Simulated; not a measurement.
# Si_i (4-fold void) in SiO2 (P4_2/mnm), charge +4, part 2 of 2

One charge state (+4) of a self-interstitial in SiO2 (P4_2/mnm), run in a cell of 96 host atoms with 1 Si put in.

Plane-wave PAW DFT, r2SCAN; relaxation and single points of a defect supercell at fixed charge in a uniform background.

So far. Step 2 (Relaxation, r2SCAN): Among the atoms that came to bonding distance: O24–Si97 1.81 Å (from 2.51); O69–Si97 1.81 Å (from 2.51).

## (3) Single point

Level of this step: plane-wave PAW DFT, r2SCAN; single point of a charged defect supercell on the structure relaxed with r2SCAN; PAW set soft_1.

Defect states can disperse in a cell of this size, so the energy is taken again at a 2×2×2 shifted mesh, on the relaxed structure. This run also reports how far each state near the gap is spread.

The sampling is now a 2×2×2 shifted mesh.

Contents of qp4.point/input.yaml:

```yaml
crystal:
  checkpoint: "../qp4.relax.run"
  host: checkpoint
total_charge: 4
basis:
  ecutwfc: 500
  xc_grid: 2
hamiltonian:
  xc: r2scan
  pseudopotentials: { kind: paw, paw: { folder: soft_1 } }
kpoints:
  mp_grid: { grid: [2, 2, 2], shift: [0.5, 0.5, 0.5] }
scf:
  occupations: { method: fermi_dirac, width: 0.01 }
  max_iter: 80
output:
  forces: true
  eigenvalues: true
  charged_corrections:
    epsilon: [3.41, 3.41, 3.58]
    static_epsilon: [11.6, 11.6, 9.01]
    defect_position: [0.6875, 0.4375, 0.5625]
  eigenstates: { localisation: true }
  populations: true
checkpoint:
  read: "../qp4.relax.run"
  write: "../qp4.point.run"
  compress: false
  write_wavefunctions: false
  write_every: 100000
```

The run is started by

```sh
> dft run input.yaml --threads 8 --pin off --max-ram 22609MiB --backend cpu --events-out ev --progress --plain --runs-dir out
```

Numbers of over 12 decimals in the logs are rounded to 6 here.

What it wrote:

```text
[...]
crystal.checkpoint: the structure is that of <dir>, a `relax` run, at its step 8: its result, under r2scan at a charge of 4 e; 97 atoms read, 0 with a starting moment; crystal.structure_sha256 for this input is
[...]
Crystal: 97 atoms, lattice volume = 747.688 Å³
Basis set: ecut = 500 eV, 18959 PW (Γ), exchange–correlation on 150×150×180 points (8 copies of the dense FFT grid, shifted against one another)
Bands: 353, of which v1, the nominal top of the filled ones, is band 256 counted from 1 (255 counted from 0)
Symmetry: 1 space group operations
[...]
k-points: 4 of 8 (time reversal used)
[...]
SCF iter   5: F=-57633.930403 eV  HF=-57633.930403 eV  |F-HF|=3.36e-8  |Δ(HF+E_count)|=   1.30e-7  Δρ=3.38e-6  dr2=5.38e-8  dr2_τ=7.94e-9  ethr=1.95e-11  ⟨swp⟩=15.5  Hψ=8429  notcnv=0
SCF 1 converged in 5 iterations: F = -57633.930403 eV  dr2 = 5.38e-8
[...]
SCF converged after 5 iterations
Free energy (F): -57633.930403 eV
[...]
Internal energy: -57633.930403 eV  (E = F + TS)
E sigma→0 (E₀):  -57633.930403 eV
Fermi energy:    13.475688 eV
[...]
--- Forces (eV/Å), atoms counted from 1 ---
  atom   1  Si    -0.00006927    -0.00052640     0.00510570
  atom   2  Si    -0.00488335     0.00297119    -0.00375501
  [... 21 atoms left out ...]
  atom  24  O     -0.02460064     0.01241493    -0.01558220
  [... 27 atoms left out ...]
  atom  52  Si     0.00077525    -0.00025975    -0.00539928
  [... 15 atoms left out ...]
  atom  68  O      0.02438913     0.02409832     0.00664038
  atom  69  O      0.02367304    -0.01546967    -0.00677193
  atom  70  O      0.02721743    -0.02465883     0.01666142
  [... 7 atoms left out ...]
  atom  78  O     -0.01709734    -0.03009814    -0.00413544
  [... 4 atoms left out ...]
  atom  83  O     -0.02439508     0.02700192     0.00911506
  [... 3 atoms left out ...]
  atom  87  Si    -0.00175351    -0.00054801    -0.00387682
  [... 1 atom left out ...]
  atom  89  O     -0.02572420    -0.02254519     0.00119225
  [... 7 atoms left out ...]
  atom  97  Si     0.00120986    -0.00293881    -0.01172074
  max |Σ_I F_I| component: 1.81e-3 eV/Å
[...]
F Makov-Payne    = n/a  (the rows are of the electrons' constant alone; dft place-levels tells what screens the charge)
[...]
--- Band table (eV) ---
[...]
[... further k-points left out ...]
--- Löwdin populations: 97 sites ---
  site symbol       q [e]
     0     Si      2.3169
     1     Si      2.3084
  [... 21 atoms left out ...]
    23      O      6.6950
  [... 27 atoms left out ...]
    51     Si      2.3026
  [... 15 atoms left out ...]
    67      O      6.6731
    68      O      6.6950
    69      O      6.6949
  [... 7 atoms left out ...]
    77      O      6.7201
  [... 4 atoms left out ...]
    82      O      6.6949
  [... 3 atoms left out ...]
    86     Si      2.3025
  [... 1 atom left out ...]
    88      O      6.6732
  [... 7 atoms left out ...]
    96     Si      2.3473
  spilling = 0.011900 (of n_electrons = 512.000000)
```

Elapsed: 77 s, on 8 threads of Arm Neoverse V2, shared host; peak memory 6.1 GiB; 9.9 min of CPU time.

Under r2SCAN at a 2×2×2 shifted mesh the largest force component on this structure is 0.03 eV/Å.

States next to the filling edge at the first k-point, on the run's own zero (eigenstates.tsv). The participation number counts the atoms that a state is spread over, of 97; bands count from 0.

| spin | band | energy (eV) | occupation | participation | largest share on | share |
| --- | --- | --- | --- | --- | --- | --- |
| both | 250 | 9.388 | 2.00 | 39.8 | O41 | 0.05 |
| both | 251 | 9.421 | 2.00 | 33.9 | O20 | 0.08 |
| both | 252 | 9.500 | 2.00 | 32.2 | O12 | 0.06 |
| both | 253 | 9.552 | 2.00 | 32.9 | O60 | 0.06 |
| both | 254 | 9.695 | 2.00 | 44.9 | O17 | 0.05 |
| both | 255 | 10.215 | 2.00 | 52.3 | O5 | 0.03 |
| both | 256 | 16.736 | 0.00 | 45.8 | Si62 | 0.06 |
| both | 257 | 17.564 | 0.00 | 36.5 | Si97 | 0.07 |
| both | 258 | 17.780 | 0.00 | 25.5 | Si62 | 0.10 |
| both | 259 | 18.063 | 0.00 | 29.4 | Si14 | 0.09 |
| both | 260 | 18.188 | 0.00 | 54.9 | Si62 | 0.06 |

Under r2SCAN at the first k-point of a 2×2×2 shifted mesh, the highest filled state is spread over 52 of 97 atoms, and the lowest empty one, 6.52 eV above it, is spread over 46 of 97 atoms.

Valence electrons by atom (Löwdin), nearest atoms first, with the excess over far atoms of the same element, which can also hold differences between inequivalent host sites (the log counts sites from 0):

| atom | distance from the centre (Å) | electrons | excess |
| --- | --- | --- | --- |
| Si97 | 0.67 | 2.347 | 0.035 |
| O70 | 1.46 | 6.695 | -0.024 |
| O83 | 1.46 | 6.695 | -0.024 |
| O89 | 1.78 | 6.673 | -0.045 |
| O68 | 1.79 | 6.673 | -0.045 |
| O69 | 2.30 | 6.695 | -0.023 |
| O24 | 2.30 | 6.695 | -0.023 |
| Si87 | 2.42 | 2.303 | -0.010 |

## (4) Results

```
charge                                                                 : +4
total moment                                                           : none, the run has no spin polarisation
energy gained in the first finished relaxation of this state as set up : 17.34 eV, from the start as set up
largest displacement from the places given at the start                : 0.66 Å
neighbours of Si97                                                     : O 1.65, O 1.65, O 1.81, O 1.81, O 1.81, O 1.81 Å
highest filled state at the first k-point                              : spread over 52 of 97 atoms
lowest empty state at the first k-point                                : 6.52 eV above it, spread over 46 of 97 atoms
```

**Reading.** At charge +4 the cell relaxes by 17.34 eV from its start (a figure that depends in part on that start) in its first finished relaxation; after the last one (r2SCAN) atoms stand up to 0.66 Å from the places given at the start; at the first k-point the highest filled state is spread over 52 of 97 atoms and the lowest empty one lies 6.52 eV above it. The energy fell by 17.343 eV from the randomly displaced start; against the sites as typed, Si97 ends farthest off, by 0.66 Å, once the mean shift is taken out. Si97 ends 0.67 Å from where it was put, so the defect's name tells the start alone. What this leaves open: r2SCAN makes the gap too small and tends to spread out bound carriers.

[Logs are printed without paths, hosts, clocks, repeated set-up lines and the standing remarks that a program may print on its own settings, such as how far it seeks lower states.]

[Hosts, paths, dates, database ids (printed as entryN), source tags and the programs' standing remarks are cut or masked in the printed files.]

[A defect's name tells the site on which it was built; relaxed atoms can leave that site.]

[For some hosts the program warned that the k-mesh of the response run may be too coarse for force constants and the static dielectric constant; such warnings are not shown here.]
